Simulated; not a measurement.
# Cr wire along [100], 3 atoms a period: bands by functional and under strain, part 2 of 4

What gap, if any, does the Cr wire along [100], 3 atoms a period have, and how does it change with the functional and under strain?

DFT PBE, plane waves, PAW; relaxation of a wire's period (the session's first sound run).

So far, absolute moment (μB): step 2 (relaxation of atoms and period) 11.5.

## Step 3: Bands of the perfect wire

This step: DFT PBE, plane waves, PAW; channels and complex bands of a perfect wire.

At the relaxed period the Bloch states of the perfect wire are found at each energy: those that move forward count the open channels, and those that decay describe how a disturbance dies away inside the wire itself. An energy step of 0.035 eV is under the 0.039 eV that the program asks for its thermal average at 300 K.

File input.yaml:

```yaml
crystal:
  lattice:
    - [9.65, 0.0, 0.0]
    - [0.0, 8.225, 0.0]
    - [0.0, 0.0, 2.8744750709]
  atoms:
    - { symbol: Cr, position: [0.5, 0.428319372, 0.0], spin: -2.65 }
    - { symbol: Cr, position: [0.350136228, 0.579153384, 0.5], spin: 3.27 }
    - { symbol: Cr, position: [0.649863772, 0.579153384, 0.5], spin: 3.27 }
magnetization:
  spin_polarized: true
kpoints:
  mp_grid: { grid: [1, 1, 28] }
  band_path: { path: ["Γ", Z], npoints: 50 }
scf:
  occupations: { method: fermi_dirac, width: 0.05 }
hamiltonian:
  xc: pbe
output:
  transmission:
    e_range: [-2, 2]
    de: 0.035
    kmesh: [1, 1]
    reduced_basis: true
    leads: [[0, 0]]
  dos: { e_range: [-5, 4] }
  write_potential: true
  write_density: true
  volumetric_format: npy
  elf: true
```

The run is started by

```
dft run input.yaml --threads 8 --pin off --max-ram 16384MiB --backend cpu --events-out ev --progress --plain --runs-dir out
```

Numbers of over 12 decimals in the logs are rounded to 6 here.

Output:

```text
[...]
Crystal: 3 atoms, lattice volume = 228.151 Å³
Basis set: ecut = 420 eV, 4471 PW (Γ)
Bands: 31, of which v1, the nominal top of the filled ones, is band 21 counted from 1 (20 counted from 0)
Symmetry: 4 space group operations
[...]
k-points: 15 of 28
[...]
Starting moments: Σ|m| = 9.19 μB on 3 of 3 sites
[...]
SCF iter   1: F=—  HF=-10129.451641 eV  |F-HF|=—  |Δ(HF+E_count)|=         —  Δρ=3.39e-2 (↑2.12e-2 ↓3.39e-2)  dr2=9.88e0  dr2_m=2.72e-1  M=4.942 μB ∫|m|=9.125 μB  β_m=0.30  ethr=3.10e-3  ⟨swp⟩=7.5  Hψ=4136  notcnv=0
[...]
SCF iter  13: F=-10126.541604 eV  HF=-10126.541604 eV  |F-HF|=2.64e-9  |Δ(HF+E_count)|=   4.03e-9  Δρ=7.96e-7 (↑7.96e-7 ↓7.64e-7)  dr2=4.24e-9  dr2_m=5.49e-10  M=5.103 μB ∫|m|=11.476 μB  ethr=4.19e-11  ⟨swp⟩=6.7  Hψ=3177  notcnv=0
SCF 1 converged in 13 iterations: F = -10126.541604 eV  dr2 = 4.24e-9
[...]
transmission: 8 of 48 steps passed
transmission: 12 of 48 steps passed
[...]
transmission: 48 of 48 steps passed
WARN: The output density's exchange-correlation potential varies sharply where the density is thin. Do not read a vacuum level from v_tot or v_xc, or from such a field of the output density. On a cell that repeats whose density bears no net charge and no dipole along the vacuum's axis use v_es (v_loc + v_h of the components); under efield.dipole_correction with no amplitude use v_es + v_field, which holds any externa [...]
NSCF: frozen V_eff on 51 k-points
SCF converged after 13 iterations
Magnetization: 5.1026 μB (23.5513 up, 18.4487 down)
Absolute magnetization: 11.4765 μB (∫|ρ↑−ρ↓|, with the PAW one-centre terms)
[...]
Per-site moments (μB) at R_I (Å): [(-2.651637, 0.984503), (3.266569, 0.984503), (3.266569, 0.984503)]
Free energy (F): -10126.541604 eV
[...]
Internal energy: -10126.512304 eV  (E = F + TS)
E sigma→0 (E₀):  -10126.526954 eV
Entropy (-TS):   -0.029300 eV (-9.767 meV/atom)
Fermi energy:    0.200469 eV
[...]
--- Band table (eV; the first three rows and the last of 30) ---
  k-point 0 ↑: bands = [... 17 lower, -1.1722, -0.8892, -0.8304, -0.7985, -0.4109, -0.2182, -0.0194, 0.0782, ... 6 higher]
  k-point 1 ↑: bands = [... 17 lower, -1.1806, -0.9204, -0.8685, -0.7625, -0.4099, -0.3048, -0.0276, 0.1485, ... 6 higher]
  k-point 2 ↑: bands = [... 17 lower, -1.2092, -1.0016, -0.9061, -0.7278, -0.4656, -0.4123, -0.0447, 0.2868, ... 6 higher]
  k-point 14 ↓: bands = [... 17 lower, 0.0982, 0.9854, 1.3913, 1.7076, 1.9314, 2.0113, 2.6207, 2.7083, ... 6 higher]
--- Transmission ---
  basis      : 699 plane waves across, 4 finite elements along
  points     : 1, standing for a mesh of 1 x 1
  filling    : by the input's occupations and mesh, since the crystals that have channels conduct as metals do. If one of these is a semiconductor, that mesh has misplaced its level
  energies   : 115 from -2.000000 to 1.990000 eV about the Fermi level, 0.035000 eV apart; the leads are filled to 0.000000 eV, and channels, transmission and decay are at -0.005000 eV
  crystal 0  : Cr3, at the sites [0, 0], period 2.8745 Å: whole cells are its period
    offset         : up to 0.0000 Å between an atom of the period and one for which it stands
    filled         : 7.5 meV over the level at which it is neutral
    channels       : 3.000000e0 up, 2.000000e0 down
    conductance    : 2.5742e14 S/m² at 300 K; may be off by some 0.0 % by where its bands' edges are placed, 1.8 % from the distance to neutral
```

Run time: 95 s. Hardware: 8 threads of Arm Neoverse V1, shared host; peak memory 1.6 GiB.

The column dr2 measures how far the density is from self-consistency, as an energy; F and HF (Harris–Foulkes) agree once it is small.

Numbers from this step:

* total moment: 5.103 μB
* channels at the energy nearest the Fermi level, spin up: 3
* channels at the energy nearest the Fermi level, spin down: 2
* conductance of the lead as this run defines it: 2.637 G₀
* band gap: 0 eV

The open channels of the lead by energy, zero at the Fermi level:

```csv
energy (eV),spin up,spin down
-2.000,1,3
-1.895,2,5
-1.790,0,4
-1.685,4,4
-1.615,6,4
-1.510,5,2
-1.405,7,3
-1.300,5,3
-1.195,5,3
-1.090,7,3
-0.985,6,3
-0.915,5,1
-0.810,5,1
-0.705,4,1
-0.600,3,2
-0.495,3,2
-0.390,2,2
-0.285,2,2
-0.215,3,2
-0.110,4,3
-0.005,3,2
0.100,2,2
0.205,3,2
0.310,3,2
0.415,3,2
0.485,3,2
0.590,3,2
0.695,3,2
0.800,3,3
0.905,3,3
1.010,2,2
1.115,2,4
1.185,2,2
1.290,2,1
1.395,3,1
1.500,3,3
1.605,4,4
1.710,2,3
1.815,4,1
1.885,6,1
```

Spin up; the slowest values at each energy, most degenerate partners merged, listed up to 1.5 1/Å. The Im kz of the slowest decaying states by energy, zero at the Fermi level:

```csv
energy (eV),decay 1 (Å⁻¹),decay 2 (Å⁻¹),decay 3 (Å⁻¹),decay 4 (Å⁻¹)
-2.000,0.113,0.177,0.187,0.490
-1.790,0.0299,0.0784,0.223,0.233
-1.615,0.189,0.224,0.574,0.574
-1.405,0.0600,0.394,0.593,0.803
-1.195,0.0605,0.183,0.318,0.606
-0.985,0.131,0.154,0.490,0.617
-0.810,0.188,0.230,0.248,0.558
-0.600,0.100,0.207,0.340,0.356
-0.390,0.0383,0.173,0.194,0.432
-0.215,0.0573,0.0633,0.160,0.483
-0.005,0.0446,0.0979,0.280,0.536
0.205,0.0812,0.321,0.348,0.525
0.415,0.117,0.385,0.502,0.523
0.590,0.133,0.400,0.477,0.493
0.800,0.141,0.402,0.436,0.441
1.010,0.0306,0.127,0.347,0.370
1.185,0.0855,0.122,0.270,0.331
1.395,0.148,0.173,0.257,0.279
1.605,0.0722,0.231,0.281,0.415
1.815,0.0462,0.212,0.360,0.476
```

Spin down; the slowest values at each energy, most degenerate partners merged, listed up to 1.5 1/Å. Table of Im kz of the slowest decaying states by energy, zero at the Fermi level:

```csv
energy (eV),decay 1 (Å⁻¹),decay 2 (Å⁻¹),decay 3 (Å⁻¹),decay 4 (Å⁻¹)
-2.000,0.0148,0.492,0.642,0.760
-1.790,0.224,0.547,0.696,0.894
-1.615,0.233,0.401,0.617,0.848
-1.405,0.199,0.334,0.531,0.726
-1.195,0.423,0.462,0.676,0.805
-0.985,0.468,0.471,0.733,0.771
-0.810,0.0665,0.141,0.473,0.498
-0.600,0.174,0.473,0.522,0.706
-0.390,0.158,0.467,0.540,0.666
-0.215,0.101,0.458,0.550,0.631
-0.005,0.0650,0.441,0.557,0.585
0.205,0.105,0.418,0.532,0.557
0.415,0.118,0.387,0.470,0.550
0.590,0.110,0.351,0.405,0.524
0.800,0.286,0.298,0.473,0.517
1.010,0.0245,0.197,0.408,0.425
1.185,0.102,0.105,0.322,0.338
1.395,0.124,0.140,0.209,0.310
1.605,0.108,0.143,0.191,0.263
1.815,0.047,0.0834,0.184,0.293
```

Electronic bands along the path, in eV, zero at the Fermi level:

```csv
point,up 22,up 23,up 24,up 25,down 17,down 18,down 19,down 20
Γ,-0.61,-0.42,-0.22,-0.12,-0.97,-0.92,-0.66,-0.13
halfway,-1.07,-0.83,-0.04,1.12,-1.68,-1.47,0.54,0.88
Z,-0.01,0.05,0.97,1.13,-1.47,-0.10,0.79,1.19
```

Spin density in the ca plane at fractional y = 0.579, with atoms of Cr within 0.2 Å of it.

Ten even steps from '0' (-0.1 e/Å³) to '9' (4.4 e/Å³), each cell a mean:
```
000000000000000
000000000000000
000000000000000
000000000000000
000000000000000
000000000000000
000001111110000
000012577521000
000013699631000
000001233210000
000000000000000
000000000000000
000000000000000
000000111100000
000012466421000
000013699631000
000001344310000
000000000000000
000000000000000
000000000000000
000000000000000
000000000000000
000000000000000
000000000000000
```
Columns run along c (2.9 Å), rows up along a (9.7 Å). Atoms in or near the plane, at fractional coordinates: Cr at (0.50, 0.35), Cr at (0.50, 0.65).

Electrostatic potential energy in the ca plane at fractional y = 0.579, with atoms of Cr within 0.2 Å of it. With pseudopotentials it is smooth inside the atoms' cores, unlike the true potential.

Ten even steps from '0' (-39 eV) to '9' (4 eV), each cell a mean:
```
999999999999999
999999999999999
999999999999999
999999999999999
999999999999999
999988777788999
998864222246889
988520000002588
988520000002588
998752100125789
999887666678899
999999999999999
999998888889999
998875433457889
998631000013689
988510000001588
998641000014689
999876544567899
999998888889999
999999999999999
999999999999999
999999999999999
999999999999999
999999999999999
```
Columns run along c (2.9 Å; values clipped at the 3rd and 97th percentile), rows up along a (9.7 Å). Atoms in or near the plane, at fractional coordinates: Cr at (0.50, 0.35), Cr at (0.50, 0.65).

Valence density in the ca plane at fractional y = 0.579, with atoms of Cr within 0.2 Å of it. It is the smooth field of the valence electrons, not physical close to the nuclei.

Values in e/Å³, 24 rows by 15 columns, each cell a mean:
```
 0  0  0  0  0  0  0  0  0  0  0  0  0  0  0
 0  0  0  0  0  0  0  0  0  0  0  0  0  0  0
 0  0  0  0  0  0  0  0  0  0  0  0  0  0  0
 0  0  0  0  0  0  0  0  0  0  0  0  0  0  0
 0  0  0  0  0  0  0  0  0  0  0  0  0  0  0
 0  0  0  0  0  0  0  0  0  0  0  0  0  0  0
 0  0  0  0  0  1  2  3  3  2  1  0  0  0  0
 0  0  0  1  2  5 10 14 14 10  5  2  1  0  0
 0  0  0  1  2  6 12 18 18 12  6  2  1  0  0
 0  0  0  0  1  2  4  6  6  4  2  1  0  0  0
 0  0  0  0  0  0  1  1  1  1  0  0  0  0  0
 0  0  0  0  0  0  0  0  0  0  0  0  0  0  0
 0  0  0  0  0  0  0  0  0  0  0  0  0  0  0
 0  0  0  0  0  1  1  2  2  1  1  0  0  0  0
 0  0  0  1  1  4  8 12 12  8  4  1  1  0  0
 0  0  0  1  2  6 13 19 19 13  6  2  1  0  0
 0  0  0  0  1  3  5  8  8  5  3  1  0  0  0
 0  0  0  0  0  0  1  1  1  1  0  0  0  0  0
 0  0  0  0  0  0  0  0  0  0  0  0  0  0  0
 0  0  0  0  0  0  0  0  0  0  0  0  0  0  0
 0  0  0  0  0  0  0  0  0  0  0  0  0  0  0
 0  0  0  0  0  0  0  0  0  0  0  0  0  0  0
 0  0  0  0  0  0  0  0  0  0  0  0  0  0  0
 0  0  0  0  0  0  0  0  0  0  0  0  0  0  0
```
Columns run along c (2.9 Å), rows up along a (9.7 Å). Atoms in or near the plane, at fractional coordinates: Cr at (0.50, 0.35), Cr at (0.50, 0.65).

By hand: the program gives 2.5742 × 10^14 S/m² over the cell's cross-section of 79.37 Å² = 7.937 × 10^-19 m², so one cell conducts 2.043 × 10^-4 S. Divided by G0 = 2e²/h = 7.748 × 10^-5 S this is 2.64 G0, a resistance of 4.89 kΩ.

At the computed energy nearest the Fermi level there are 3 spin-up and 2 spin-down channels, and the thermal average gives 2.64 G₀.

## Step 4: Another level of theory, level LDA, cutoff 420 eV

This step: DFT LDA, plane waves, PAW; bands of a perfect wire at the PBE geometry.

The atoms stay at the PBE geometry and the functional changes. At fixed atoms LDA and the gradient-corrected functionals usually give like bands; this run checks that. Against the first PBE run of this kind, the mesh along the wire has 21 points against 28.

input.yaml, the sections that differ from step 3:

```yaml
kpoints:
  mp_grid: { grid: [1, 1, 21] }
  band_path: { path: ["Γ", Z], npoints: 50 }
hamiltonian:
  xc: lda
# crystal, magnetization, scf: as in step 3
# output: removed
```

Output:

```text
[...]
Crystal: 3 atoms, lattice volume = 228.151 Å³
Basis set: ecut = 420 eV, 4471 PW (Γ)
Bands: 31, of which v1, the nominal top of the filled ones, is band 21 counted from 1 (20 counted from 0)
Symmetry: 4 space group operations
[...]
k-points: 11 of 21
[...]
Starting moments: Σ|m| = 9.19 μB on 3 of 3 sites
[...]
SCF iter   1: F=—  HF=-9964.045289 eV  |F-HF|=—  |Δ(HF+E_count)|=         —  Δρ=3.74e-2 (↑2.61e-2 ↓3.74e-2)  dr2=1.15e1  dr2_m=4.33e-1  M=4.786 μB ∫|m|=8.280 μB  β_m=0.30  ethr=3.10e-3  ⟨swp⟩=7.5  Hψ=3047  notcnv=0
[...]
SCF iter  12: F=-9960.264780 eV  HF=-9960.264780 eV  |F-HF|=1.62e-8  |Δ(HF+E_count)|=   1.11e-8  Δρ=2.62e-6 (↑1.96e-6 ↓2.62e-6)  dr2=1.83e-8  dr2_m=5.95e-9  M=5.085 μB ∫|m|=10.987 μB  ethr=8.80e-11  ⟨swp⟩=5.5  Hψ=2246  notcnv=0
SCF 1 converged in 12 iterations: F = -9960.264780 eV  dr2 = 1.83e-8
[...]
SCF converged after 12 iterations
Magnetization: 5.0848 μB (23.5424 up, 18.4576 down)
Absolute magnetization: 10.9870 μB (∫|ρ↑−ρ↓|, with the PAW one-centre terms)
[...]
Per-site moments (μB) at R_I (Å): [(-2.479547, 0.984503), (3.181265, 0.984503), (3.181265, 0.984503)]
Free energy (F): -9960.264780 eV
[...]
Internal energy: -9960.233746 eV  (E = F + TS)
E sigma→0 (E₀):  -9960.249263 eV
Entropy (-TS):   -0.031034 eV (-10.345 meV/atom)
Fermi energy:    -0.084086 eV
[...]
--- Band table (eV; the first three rows and the last of 22) ---
  k-point 0 ↑: bands = [... 17 lower, -1.4210, -1.1795, -1.0959, -1.0869, -0.6713, -0.4689, -0.2661, -0.2115, ... 6 higher]
  k-point 1 ↑: bands = [... 17 lower, -1.4451, -1.2316, -1.1507, -1.0255, -0.6696, -0.6097, -0.2812, -0.1019, ... 6 higher]
  k-point 2 ↑: bands = [... 17 lower, -1.5185, -1.3530, -1.1718, -0.9860, -0.8347, -0.6797, -0.3038, 0.0999, ... 6 higher]
  k-point 10 ↓: bands = [... 17 lower, -0.2096, 0.6022, 0.9105, 1.2603, 1.3776, 1.5095, 2.0614, 2.2515, ... 6 higher]
```

Run time: 7.8 s. Hardware: 8 threads; peak memory 0.83 GiB.

This step gave:

```yaml
energy_at_zero_smearing: -9960.2493 eV
total_moment: 5.085 μB
absolute_moment: 10.99 μB
```

The electronic bands at the labelled points (eV, zero at the Fermi level):

```csv
point,up 22,up 23,up 24,up 25,down 18,down 19,down 20,down 21
Γ,-0.59,-0.38,-0.18,-0.13,-0.86,-0.69,-0.13,0.79
halfway,-1.05,-0.79,-0.03,0.95,-1.40,0.46,0.75,0.92
Z,-0.02,0.05,0.89,0.94,-0.07,0.67,0.99,1.35
```

Site moment by atom:

```csv
atom,site moment (μB)
Cr1,-2.48
Cr2,3.18
Cr3,3.18
```

Bands cross the Fermi level, as under PBE at the relaxed period, with an absolute moment of 10.99 μB a cell.

## Step 5: Levels at the same atoms, level PBEsol, cutoff 420 eV

This step: DFT PBEsol, plane waves, PAW; bands of a perfect wire at the PBE geometry.

The atoms stay at the PBE geometry and the functional changes. At fixed atoms LDA and the gradient-corrected functionals usually give like bands; this run checks that. Against the first PBE run of this kind, the mesh along the wire has 21 points against 28.

Changes to input.yaml since step 4:

```diff
@@ -17,2 +17,2 @@
 hamiltonian:
-  xc: lda
+  xc: pbesol
```

Output:

```text
[...]
Crystal: 3 atoms, lattice volume = 228.151 Å³
Basis set: ecut = 420 eV, 4471 PW (Γ)
Bands: 31, of which v1, the nominal top of the filled ones, is band 21 counted from 1 (20 counted from 0)
Symmetry: 4 space group operations
[...]
k-points: 11 of 21
[...]
Starting moments: Σ|m| = 9.19 μB on 3 of 3 sites
[...]
k-point 0 ↑: bands = [... 17 lower, -1.2436, -0.9602, -0.8994, -0.8688, -0.4965, -0.2807, -0.0788, -0.0064, ... 6 higher]
  k-point 1 ↑: bands = [... 17 lower, -1.2605, -1.0148, -0.9499, -0.8198, -0.4942, -0.4237, -0.0942, 0.1115, ... 6 higher]
  k-point 2 ↑: bands = [... 17 lower, -1.3179, -1.1438, -0.9826, -0.7866, -0.6508, -0.5024, -0.1182, 0.3229, ... 6 higher]
  k-point 10 ↓: bands = [... 17 lower, -0.0252, 0.9276, 1.3141, 1.6392, 1.8553, 1.9529, 2.5507, 2.6638, ... 6 higher]
[key lines of the parts left out:]
SCF converged after 12 iterations
Magnetization: 5.1304 μB (23.5652 up, 18.4348 down)
Free energy (F): -10039.786788 eV
Fermi energy:    0.121354 eV
```

Wall time 7.8 s (8 threads); peak memory 0.83 GiB.

Electronic bands along the path, in eV, zero at the Fermi level:

```csv
point,up 22,up 23,up 24,up 25,down 17,down 18,down 19,down 20
Γ,-0.62,-0.40,-0.20,-0.13,-0.93,-0.89,-0.63,-0.12
halfway,-1.07,-0.81,-0.05,1.11,-1.65,-1.44,0.57,0.90
Z,-0.02,0.03,0.95,1.12,-1.45,-0.09,0.78,1.19
```

Bands cross the Fermi level, as under PBE at the relaxed period, with an absolute moment of 11.43 μB a cell.

For the absolute moment, step 4 gave 11.0 μB; this run, with PBEsol PBE, gives 11.4 μB (+4 %).

## Step 6: Levels at the same atoms, level r2SCAN, cutoff 500 eV

This step: DFT r2SCAN, plane waves, PAW; bands of a perfect wire at the PBE geometry.

The atoms stay at the PBE geometry and the functional changes. r2SCAN also reads the kinetic-energy density; it often gives larger moments and wider gaps than PBE, at a higher cost. Against the first PBE run of this kind, the cutoff is 500 eV against 420 and the mesh along the wire has 21 points against 28.

Changes to input.yaml since step 5:

```diff
@@ -17,2 +17,2 @@
 hamiltonian:
-  xc: pbesol
+  xc: r2scan
```

Output:

```text
[...]
Crystal: 3 atoms, lattice volume = 228.151 Å³
Basis set: ecut = 500 eV, 5805 PW (Γ), exchange–correlation on 288×240×96 points (64 copies of the dense FFT grid, shifted against one another)
Bands: 31, of which v1, the nominal top of the filled ones, is band 21 counted from 1 (20 counted from 0)
Symmetry: 4 space group operations
[...]
k-points: 11 of 21
[...]
k-point 0 ↑: bands = [... 17 lower, -1.3587, -1.0113, -0.9847, -0.8802, -0.5118, -0.3568, -0.1569, 0.0761, ... 6 higher]
  k-point 1 ↑: bands = [... 17 lower, -1.3627, -1.0692, -1.0184, -0.8654, -0.5130, -0.4861, -0.1667, 0.2016, ... 6 higher]
  k-point 2 ↑: bands = [... 17 lower, -1.3844, -1.2103, -1.0709, -0.8562, -0.7153, -0.5398, -0.1692, 0.4471, ... 6 higher]
  k-point 10 ↓: bands = [... 17 lower, 0.0005, 1.4502, 2.1962, 2.4458, 3.0323, 3.0740, 3.2284, 3.7735, ... 6 higher]
[key lines of the parts left out:]
SCF converged after 17 iterations
Magnetization: 5.2959 μB (23.6479 up, 18.3521 down)
Free energy (F): -10142.208641 eV
Fermi energy:    0.211802 eV
```

Run time: 20 s. Hardware: 8 threads; peak memory 1.3 GiB; 2.6 min of CPU time.

Bands cross the Fermi level, as under PBE at the relaxed period, with an absolute moment of 12.66 μB a cell.

For the absolute moment, step 4 gave 11.0 μB; this run, with r2SCAN PBE and cutoff 500 eV, gives 12.7 μB (+15 %).

## Step 7: Levels at the same atoms, level PBE, no spin, cutoff 420 eV

This step: DFT PBE, plane waves, PAW; bands of a perfect wire at the PBE geometry.

The same atoms without spin show what the magnetic order does to the bands. Against the first PBE run of this kind, the mesh along the wire has 21 points against 28.

input.yaml, the sections that differ from step 6:

```yaml
crystal:
  lattice:
    - [9.65, 0.0, 0.0]
    - [0.0, 8.225, 0.0]
    - [0.0, 0.0, 2.8744750709]
  atoms:
    - { symbol: Cr, position: [0.5, 0.428319372, 0.0] }
    - { symbol: Cr, position: [0.350136228, 0.579153384, 0.5] }
    - { symbol: Cr, position: [0.649863772, 0.579153384, 0.5] }
hamiltonian:
  xc: pbe
# kpoints, scf: as in step 6
# magnetization: removed
```

Output:

```text
[...]
Crystal: 3 atoms, lattice volume = 228.151 Å³
Basis set: ecut = 420 eV, 4471 PW (Γ)
Bands: 26, of which v1, the nominal top of the filled ones, is band 21 counted from 1 (20 counted from 0)
Symmetry: 4 space group operations
[...]
k-points: 11 of 21
[...]
--- Band table (eV; the first three rows and the last of 11) ---
  k-point 0: bands = [... 17 lower, -0.6937, -0.6679, -0.5406, -0.0999, 0.1303, 0.3008, 0.4464, 0.6186, ... 1 higher]
  k-point 1: bands = [... 17 lower, -0.7897, -0.5295, -0.5156, -0.0723, 0.1898, 0.3021, 0.3695, 0.6259, ... 1 higher]
  k-point 2: bands = [... 17 lower, -0.9154, -0.4651, -0.4088, -0.0080, 0.1562, 0.3083, 0.4095, 0.6756, ... 1 higher]
  k-point 10: bands = [... 17 lower, -0.4252, -0.4140, -0.0893, 0.2375, 0.4279, 0.5965, 0.6762, 0.9161, ... 1 higher]
[key lines of the parts left out:]
SCF converged after 11 iterations
Free energy (F): -10123.934683 eV
Fermi energy:    0.003810 eV
```

The job ended after 2.9 s (8 threads; peak memory 0.65 GiB; 21 s of CPU time).

The electronic bands at the labelled points (eV, zero at the Fermi level):

```csv
point,band 18,band 19,band 20,band 21,band 22,band 23,band 24,band 25
Γ,-0.70,-0.67,-0.54,-0.10,0.13,0.30,0.44,0.61
halfway,-1.16,-0.35,-0.27,-0.24,-0.06,0.28,0.46,0.84
Z,-0.42,-0.42,-0.09,0.26,0.44,0.60,0.68,0.90
```

Bands cross the Fermi level, as under PBE at the relaxed period.

[end of part 2 of 4]

[Logs are printed without paths, hosts, clocks, repeated set-up lines and the standing remarks that a program may print on its own settings, such as how far it seeks lower states.]

[Hosts, paths, dates, database ids (printed as entryN), source tags and the programs' standing remarks are cut or masked in the printed files.]
